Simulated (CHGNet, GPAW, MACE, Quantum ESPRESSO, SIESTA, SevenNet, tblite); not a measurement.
**Running void in BiTe (58 atoms) with SIESTA**

Aim: run void in BiTe (58 atoms) in SIESTA and see how near its forces come to a plane-wave reference.

Calculated with SIESTA 5.4.2; the method is named at each step.

## Step 1: The structure

The cell holds 58 atoms: 29 Bi and 29 Te. Cell: a = 12.940 Å, b = 12.940 Å, c = 12.940 Å, α = 90.0°, β = 90.0°, γ = 90.0°. It derives from BiTe (rock-salt), repeated 2×2×2. Rock-salt BiTe (a = 6.47 Å), 2 x 2 x 2 conventional cells, the 3 Bi, 3 Te nearest the centre removed; not relaxed, displaced by a Gaussian of 0.02 Å. Then every atom was moved at random, 0.02 Å r.m.s. a Cartesian component. Nearest the centre at fractional (0.506, 0.532, 0.500): Te54 at 3.27 Å, Te26 at 3.31 Å, Te48 at 3.63 Å, Bi51 at 4.26 Å, Bi31 at 4.38 Å, Bi53 at 4.52 Å, Bi58 at 4.58 Å, Bi29 at 4.64 Å.

The yardstick, on the same geometry:

```
method                 : Kohn-Sham DFT, PBE, SSSP efficiency 1.3.0 pseudopotentials, plane waves (Quantum ESPRESSO 7.5); sssp-pbe-1.3.0-efficiency, cutoffs 45/360 Ry, Γ point
r.m.s. force component : 0.2304 eV/Å
longest force          : 0.9105 eV/Å
pressure               : 0.111 GPa
time                   : 5.4 min on 4 MPI ranks of Arm Neoverse V1, shared host
CPU time               : 21 min
```

## Step 2: PBE, DZP, shift 0.01 Ry, mesh 300 Ry

Method: Kohn-Sham DFT, PBE, PseudoDojo 0.4.1 norm-conserving pseudopotentials (converted to PSML), numerical atomic orbitals (DZP), diagonalisation.

The .psml files are PseudoDojo norm-conserving potentials that we converted to this format, checked against plane waves on the same files for H, C, O, Si, Ge and Ca alone.

Contents of input.fdf:

```
SystemLabel cell
NumberOfAtoms 58
NumberOfSpecies 2
%block ChemicalSpeciesLabel
  1 83 Bi
  2 52 Te
%endblock ChemicalSpeciesLabel
LatticeConstant 1.0 Ang
%block LatticeVectors
  12.94000 0.00000 0.00000
  0.00000 12.94000 0.00000
  0.00000 0.00000 12.94000
%endblock LatticeVectors
PAO.BasisSize DZP
PAO.EnergyShift 0.01 Ry
XC.Functional GGA
XC.Authors PBE
MeshCutoff 300 Ry
%block kgrid_Monkhorst_Pack
  1 0 0 0.0
  0 1 0 0.0
  0 0 1 0.0
%endblock kgrid_Monkhorst_Pack
SolutionMethod diagon
OccupationFunction FD
ElectronicTemperature 580 K
SCF.Mixer.Method Pulay
SCF.Mixer.Weight 0.05
SCF.Mixer.History 8
SCF.Mix Hamiltonian
MaxSCFIterations 300
SCF.DM.Tolerance 1e-04
SCF.H.Tolerance 1.0e-3 eV
WriteForces T
Write.HirshfeldPop T
Write.VoronoiPop T
Write.DM F
Write.H F
XML.Write F
AtomicCoordinatesFormat Fractional
%block AtomicCoordinatesAndAtomicSpecies
  0.00145 0.99854 0.99676 1
  0.25157 0.99731 0.99836 2
  0.99763 0.24989 0.24877 1
  0.25023 0.24882 0.25014 2
  0.24976 0.99911 0.25216 1
  0.00022 0.99917 0.24817 2
  0.24740 0.24955 0.99727 1
  0.00335 0.24999 0.99773 2
  0.00345 0.99915 0.49876 1
  0.25074 0.00079 0.50291 2
  0.00174 0.24877 0.74986 1
  0.25014 0.25382 0.74834 2
  0.24896 0.99421 0.74518 1
  0.00010 0.00185 0.74798 2
  0.25238 0.25129 0.50320 1
  0.00214 0.25016 0.49594 2
  0.99570 0.49977 0.00129 1
  0.24981 0.50144 0.00443 2
  0.00136 0.74822 0.24885 1
  0.24879 0.75264 0.24952 2
  0.24791 0.49951 0.25077 1
  0.00224 0.50188 0.25462 2
  0.24993 0.75316 0.00024 1
  0.00167 0.75088 0.99715 2
  0.99845 0.50182 0.49998 1
  0.25181 0.49978 0.49929 2
  0.99547 0.75039 0.75008 1
  0.24961 0.74781 0.75401 2
  0.24831 0.50033 0.74769 1
  0.99930 0.50387 0.75003 2
  0.24877 0.75274 0.49977 1
  0.00035 0.74969 0.50121 2
  0.50212 0.00004 0.99915 1
  0.74417 0.00011 0.00007 2
  0.50136 0.25030 0.24909 1
  0.74975 0.24791 0.25004 2
  0.74721 0.99736 0.25192 1
  0.49593 0.00281 0.25038 2
  0.75308 0.24758 0.99794 1
  0.50009 0.25067 0.99788 2
  0.49878 0.99971 0.49965 1
  0.75079 0.00511 0.50056 2
  0.49917 0.25161 0.75051 1
  0.75366 0.25406 0.75217 2
  0.74738 0.00274 0.75200 1
  0.50064 0.99806 0.74834 2
  0.75139 0.25115 0.49840 1
  0.50305 0.25169 0.50261 2
  0.49667 0.50123 0.99625 1
  0.74665 0.50115 0.99823 2
  0.49525 0.74756 0.25112 1
  0.75140 0.75298 0.25021 2
  0.75073 0.50014 0.25264 1
  0.50449 0.49900 0.24996 2
  0.75024 0.75453 0.00406 1
  0.49799 0.74771 0.99698 2
  0.75077 0.75427 0.74982 2
  0.75244 0.50055 0.75195 1
%endblock AtomicCoordinatesAndAtomicSpecies
```

Command:

```console
> OMP_NUM_THREADS=1 siesta < input.fdf > output.txt
```

The log of the run:

```text
Version         : 5.4.2
reinit: System Name:
reinit: System Label: cell
initatom: Reading input for the pseudopotentials and atomic orbitals ----------
Species number:   1 Atomic number:   83 Label: Bi
Species number:   2 Atomic number:   52 Label: Te
Ground state valence configuration (from tables):   6s02  6p03  6d00  5f00
Ground state valence configuration (from tables):   5s02  5p04  5d00  4f00
---- Processing specs for species: Bi
GGA--PBE XC_GGA_X_PBE--XC_GGA_C_PBE pb
Semicore shell(s) with 10 electrons included in the valence for Bi
---- Processing specs for species: Te
GGA--PBE XC_GGA_X_PBE--XC_GGA_C_PBE pb
Semicore shell(s) with 10 electrons included in the valence for Te
Semicore shell(s): 5d
Fallback to non-perturbative polarization scheme for Bi
Please see the manual if this is not desired in principle
Semicore shell(s): 4d
Fallback to non-perturbative polarization scheme for Te
Please see the manual if this is not desired in principle
Bi pseudopotential only contains V_ls up to l=2 -- lmxkb reset.
Te pseudopotential only contains V_ls up to l=2 -- lmxkb reset.
Using PAO.SplitTailNorm
%block ChemicalSpeciesLabel
    1   83 Bi                      # Species index, atomic number, species label
    2   52 Te                      # Species index, atomic number, species label
%endblock ChemicalSpeciesLabel
%block PAO.Basis                 # Define Basis set
Bi                    4                    # Species label, number of l-shells
 n=6   0   2                         # n, l, Nzeta
   5.149      3.703
   1.000      1.000
 n=6   1   2                         # n, l, Nzeta
   7.025      5.165
   1.000      1.000
 n=5   2   1                         # n, l, Nzeta
   3.455
   1.000
 n=6   2   1                         # n, l, Nzeta
   7.025
   1.000
Te                    4                    # Species label, number of l-shells
 n=5   0   2                         # n, l, Nzeta
   5.007      3.586
   1.000      1.000
 n=5   1   2                         # n, l, Nzeta
   6.342      4.603
   1.000      1.000
 n=4   2   1                         # n, l, Nzeta
   2.914
   1.000
 n=5   2   1                         # n, l, Nzeta
   6.342
   1.000
%endblock PAO.Basis
coor:   Atomic-coordinates input format  =     Fractional
siesta: System type = bulk
initatomlists: Number of atoms, orbitals, and projectors:     58  1044  1044
siesta: ******************** Simulation parameters ****************************
Total number of electrons:   899.000000
Total ionic charge:   899.000000
 Kpoints in:            1 . Kpoints trimmed:            1
siesta: k-grid: Number of k-points = 1
siesta: k-points from Monkhorst-Pack grid
siesta: k-cutoff (effective) =     6.470 Ang
siesta: k-point supercell and displacements
siesta: k-grid:     1     0     0      0.000
siesta: k-grid:     0     1     0      0.000
siesta: k-grid:     0     0     1      0.000
                     ====================================
                        Single-point calculation
                     ====================================
outcell: Unit cell vectors (Ang):
       12.940000    0.000000    0.000000
        0.000000   12.940000    0.000000
        0.000000    0.000000   12.940000
outcell: Cell vector modules (Ang)   :   12.940000   12.940000   12.940000
outcell: Cell angles (23,13,12) (deg):     90.0000     90.0000     90.0000
outcell: Cell volume (Ang**3)        :   2166.7202
Gamma-point calculation with multiply-connected orbital pairs
Gamma-point calculation with multiply-connected orbital pairs
Folding of H and S implicitly performed
Folding of H and S implicitly performed
new_DM -- step:     1
Initializing Density Matrix...
Attempting to read DM from file... Failed...
DM filled with atomic data:
InitMesh: MESH = 144 x 144 x 144 = 2985984
InitMesh: Mesh cutoff (required, used) =   300.000   342.262 Ry
stepf: Fermi-Dirac step function
        iscf     Eharris(eV)        E_KS(eV)     FreeEng(eV)     dDmax    Ef(eV) dHmax(eV)
   scf:    1  -147485.736775  -147416.814139  -147417.258237  0.599535 -2.995282  5.163834
   scf:    2  -147420.287926  -147418.675973  -147419.121840  0.023880 -3.035917  4.072573
   scf:    3  -147423.506271  -147421.244039  -147421.690580  0.044190 -3.113310  3.247999
   scf:    4  -147425.829056  -147424.238661  -147424.695247  0.111080 -3.300529  2.446060
   scf:    5  -147425.052846  -147424.683146  -147425.144198  0.019574 -3.348421  2.109439
   scf:    6  -147425.499824  -147425.178334  -147425.650496  0.030387 -3.422479  1.079399
[...]
scf:   23  -147425.517040  -147425.517037  -147426.006273  0.000026 -3.471143  0.001036
   scf:   24  -147425.517038  -147425.517037  -147426.006274  0.000018 -3.471149  0.001004
   scf:   25  -147425.517038  -147425.517038  -147426.006274  0.000022 -3.471165  0.000964
SCF Convergence by DM+H criterion
max |DM_out - DM_in|         :     0.0000216721
max |H_out - H_in|      (eV) :     0.0009635177
SCF cycle converged after 25 iterations
Using DM_out to compute the final energy and forces
siesta: E_KS(eV) =          -147425.5170
siesta: E_KS - E_eggbox =   -147425.5170
siesta: Atomic forces (eV/Ang):
     1   -0.047734   -0.180966   -0.048449
     2   -0.021670   -0.117023   -0.046057
     3    0.042292    0.151645    0.296748
     4    0.025419    0.087163    0.006881
     5    0.122657    0.084155    0.000211
     6   -0.206742   -0.216815    0.131606
[...]
56   -0.111891    0.208746    0.714945
    57    0.387937    0.223063    0.481333
    58    0.066289   -0.048322    0.099827
----------------------------------------
   Tot   -0.006751    0.008887    0.010069
----------------------------------------
   Max    0.714945
   Res    0.196671    sqrt( Sum f_i^2 / 3N )
----------------------------------------
   Max    0.714945    constrained
Stress tensor Voigt[x,y,z,yz,xz,xy] (kbar):       -4.18      -10.28       -4.30        0.28       -0.25        0.52
(Free)E + p*V (eV/cell)  -147417.5479
Target enthalpy (eV/cell)  -147426.0063
siesta: Program's energy decomposition (eV):
siesta: Ebs     =    -22246.262028
siesta: Eions   =    161058.624565
siesta: Ena     =      9018.225374
siesta: Ekin    =     75614.576531
siesta: Enl     =    -35173.156812
siesta: DEna    =       630.159903
siesta: DUscf   =        15.242955
siesta: Ex      =    -34310.593011
siesta: Ec      =     -2161.347411
siesta: Exc     =    -36471.940423
siesta: Eharris =   -147425.517038
siesta: Etot    =   -147425.517038
siesta: FreeEng =   -147426.006274
siesta: Final energy (eV):
siesta:  Band Struct. =  -22246.262028
siesta:       Kinetic =   75614.576531
siesta:       Hartree =   42566.650298
siesta:         Exch. =  -34310.593011
siesta:         Corr. =   -2161.347411
siesta:   Exch.-corr. =  -36471.940423
siesta:  Ion-electron = -161300.180053
siesta:       Ion-ion =  -67834.623391
siesta:         Total = -147425.517038
siesta:         Fermi =      -3.471165
siesta: Stress tensor (static) (eV/Ang**3):
siesta:    -0.002611    0.000324   -0.000155
siesta:     0.000324   -0.006417    0.000177
siesta:    -0.000155    0.000177   -0.002683
siesta: Cell volume =       2166.720184 Ang**3
siesta: Pressure (static):
siesta:                Solid            Molecule  Units
siesta:           0.00004252         -0.00000045  Ry/Bohr**3
siesta:           0.00390376         -0.00004138  eV/Ang**3
siesta:           6.25451381         -0.06630124  kBar
    Orbital volume contribution        =          41.878850 eV
    (Free)E + p_basis*V_orbitals       =     -147384.127424 eV
    (Free)Eharris+ p_basis*V_orbitals  =     -147384.127424 eV
Hirshfeld Atomic Populations:
Atom #   charge [q] valence [e]  Species
     1     0.104571   14.895429  Bi
     2    -0.114662   16.114662  Te
     3     0.112878   14.887122  Bi
     4    -0.112863   16.112863  Te
     5     0.115477   14.884523  Bi
     6    -0.117967   16.117967  Te
     7     0.116665   14.883335  Bi
     8    -0.106430   16.106430  Te
     9     0.102921   14.897079  Bi
    10    -0.101207   16.101207  Te
    11     0.099682   14.900318  Bi
    12    -0.109747   16.109747  Te
[...]
--------------------
 Total    -0.000007
Voronoi Atomic Populations:
Atom #   charge [q] valence [e]  Species
[...]
53     0.108902   14.891098  Bi
    54    -0.156408   16.156408  Te
    55     0.183602   14.816398  Bi
    56    -0.138236   16.138236  Te
    57    -0.180858   16.180858  Te
    58     0.099979   14.900021  Bi
--------------------
 Total    -0.000007
```

Hardware: 1 thread of Arm Neoverse V1, shared host.

Banners, paths, timers and routine set-up lines are dropped from the logs unmarked, and long logs keep their key lines alone; longer cuts are marked.

Numbers from this run, and their distance from the reference:

| Property | Result |
| --- | --- |
| r.m.s. force component | 0.1967 eV/Å |
| r.m.s. difference of force components | 58.32 meV/Å |
| longest difference of force vectors | 213.1 meV/Å |
| force difference over r.m.s. force | 25.31 % |
| slope of forces against the reference's | 0.8324 |
| correlation of force components | 0.975 |
| pressure | 0.6254 GPa |
| pressure difference | 0.5144 GPa |

This run lies far from the reference in forces at the same functional. Basis and potentials both differ; the latter hold 899 valence electrons against the reference's 609.

Length of the force difference by element (eV/Å):

```tsv
element	atoms	mean	most
Bi	29	0.090	0.21
Te	29	0.082	0.21
```

The surroundings of Bi58, which has 4 bonded neighbours where the commonest count for Bi is 6, nearest first, numbered as they follow in the input and with coordinates relative to it.

```tsv
atom	x	y	z	distance (Å)	bonds	Hirshfeld charge (e)	Fx	Fy	Fz (eV/Å)
Bi58	0.00	0.00	0.00	0.00	4	0.08	0.066	-0.048	0.100
Te50	-0.07	0.01	3.19	3.19	6	-0.07	0.187	-0.111	0.084
Te44	0.02	-3.19	0.00	3.19	6	-0.12	0.002	0.070	-0.025
Te30	3.19	0.04	-0.02	3.19	6	-0.07	-0.012	-0.213	0.208
Te57	-0.02	3.28	-0.03	3.28	4	-0.14	0.388	0.223	0.481
Bi17	3.15	-0.01	3.23	4.51	6	0.08	0.093	0.050	0.042
Bi27	3.14	3.23	-0.02	4.51	6	0.13	-0.104	0.185	0.014
Bi25	3.18	0.02	-3.26	4.56	5	0.11	0.269	-0.237	-0.155
Bi39	0.01	-3.27	3.18	4.57	6	0.10	-0.129	0.176	-0.063
Bi49	-3.31	0.01	3.16	4.58	5	0.12	-0.186	-0.148	0.262
Bi11	3.23	-3.26	-0.03	4.58	6	0.10	-0.164	0.085	-0.055
Bi43	-3.28	-3.22	-0.02	4.60	5	0.11	0.087	-0.259	-0.033
Bi47	-0.01	-3.23	-3.28	4.60	5	0.11	0.022	-0.215	0.055
Bi55	-0.03	3.29	3.26	4.63	6	0.13	0.055	-0.040	-0.278
```

Forces lie 25 % from the reference's.

## Step 3: PBE, TZP, shift 0.01 Ry, mesh 300 Ry

Method: Kohn-Sham DFT, PBE, PseudoDojo 0.4.1 norm-conserving pseudopotentials (converted to PSML), numerical atomic orbitals (TZP), diagonalisation.

Edit input.fdf of step 2 so:

```diff
@@ -13,3 +13,3 @@
 %endblock LatticeVectors
-PAO.BasisSize DZP
+PAO.BasisSize TZP
 PAO.EnergyShift 0.01 Ry
```

Command:

```console
> OMP_NUM_THREADS=1 mpirun -np 2 siesta < input.fdf > output.txt
```

The log of the run:

```text
Version         : 5.4.2
reinit: System Name:
reinit: System Label: cell
initatom: Reading input for the pseudopotentials and atomic orbitals ----------
Species number:   1 Atomic number:   83 Label: Bi
Species number:   2 Atomic number:   52 Label: Te
Ground state valence configuration (from tables):   6s02  6p03  6d00  5f00
Ground state valence configuration (from tables):   5s02  5p04  5d00  4f00
---- Processing specs for species: Bi
GGA--PBE XC_GGA_X_PBE--XC_GGA_C_PBE pb
Semicore shell(s) with 10 electrons included in the valence for Bi
---- Processing specs for species: Te
GGA--PBE XC_GGA_X_PBE--XC_GGA_C_PBE pb
Semicore shell(s) with 10 electrons included in the valence for Te
Semicore shell(s): 5d
Fallback to non-perturbative polarization scheme for Bi
[... lines left out ...]
Total number of electrons:   899.000000
[... lines left out ...]
stepf: Fermi-Dirac step function
        iscf     Eharris(eV)        E_KS(eV)     FreeEng(eV)     dDmax    Ef(eV) dHmax(eV)
[... lines left out ...]
SCF Convergence by DM+H criterion
[... lines left out ...]
SCF cycle converged after 21 iterations
[... lines left out ...]
   Max    0.733510
[... lines left out ...]
   Max    0.733510    constrained
Stress tensor Voigt[x,y,z,yz,xz,xy] (kbar):        0.20       -5.76        0.07        0.29       -0.27        0.55
[... lines left out ...]
siesta: Ekin    =     75602.592560
siesta: Enl     =    -35173.528467
siesta: DEna    =       637.556232
siesta: DUscf   =        15.466935
siesta: Ex      =    -34310.017154
siesta: Ec      =     -2161.183495
siesta: Exc     =    -36471.200649
siesta: Eharris =   -147429.512590
siesta: Etot    =   -147429.512580
siesta: FreeEng =   -147430.004162
siesta: Final energy (eV):
siesta:  Band Struct. =  -22255.684279
siesta:       Kinetic =   75602.592560
siesta:       Hartree =   42560.816871
siesta:         Exch. =  -34310.017154
siesta:         Corr. =   -2161.183495
siesta:   Exch.-corr. =  -36471.200649
siesta:  Ion-electron = -161287.097970
siesta:       Ion-ion =  -67834.623391
siesta:         Total = -147429.512580
siesta:         Fermi =      -3.476417
siesta: Stress tensor (static) (eV/Ang**3):
siesta:     0.000126    0.000344   -0.000168
siesta:     0.000344   -0.003596    0.000183
siesta:    -0.000167    0.000183    0.000046
siesta: Cell volume =       2166.720184 Ang**3
siesta: Pressure (static):
siesta:                Solid            Molecule  Units
siesta:           0.00001243         -0.00003224  Ry/Bohr**3
siesta:           0.00114127         -0.00296001  eV/Ang**3
siesta:           1.82851691         -4.74245896  kBar
    Orbital volume contribution        =          52.244316 eV
    (Free)E + p_basis*V_orbitals       =     -147377.759845 eV
    (Free)Eharris+ p_basis*V_orbitals  =     -147377.759856 eV
Hirshfeld Atomic Populations:
Atom #   charge [q] valence [e]  Species
     1     0.111455   14.888545  Bi
     2    -0.120739   16.120739  Te
     3     0.119301   14.880699  Bi
     4    -0.118695   16.118695  Te
     5     0.121391   14.878609  Bi
     6    -0.124035   16.124035  Te
[...]
--------------------
 Total     0.000008
Voronoi Atomic Populations:
Atom #   charge [q] valence [e]  Species
[...]
55     0.190578   14.809422  Bi
    56    -0.143912   16.143912  Te
    57    -0.183568   16.183568  Te
    58     0.105460   14.894540  Bi
--------------------
 Total     0.000009
```

Hardware: 2 MPI ranks.

Numbers from this run, and their distance from the reference:

```
r.m.s. force component                  : 0.199 eV/Å
r.m.s. difference of force components   : 51.86 meV/Å
longest difference of force vectors     : 207.2 meV/Å
force difference over r.m.s. force      : 22.51 %
slope of forces against the reference's : 0.8478
correlation of force components         : 0.9814
pressure                                : 0.1829 GPa
pressure difference                     : 0.0719 GPa
```

Against the first run (25 %), the force difference from the reference is 23 %, with 1276 basis functions against 1044: the larger basis brings the forces nearer.

The run ends at a pressure of 0.18 GPa, with forces up to 0.77 eV/Å.

(Part 1 of 3 ends here.)

[Also dropped from logs without a mark: logging warnings of Python, and SIESTA's first energy breakdown and zero terms.]

[Logs are printed without paths, hosts, clocks, repeated set-up lines and the standing remarks that a program may print on its own settings, such as how far it seeks lower states.]

[Hosts, paths, dates, database ids (printed as entryN), source tags and the programs' standing remarks are cut or masked in the printed files.]
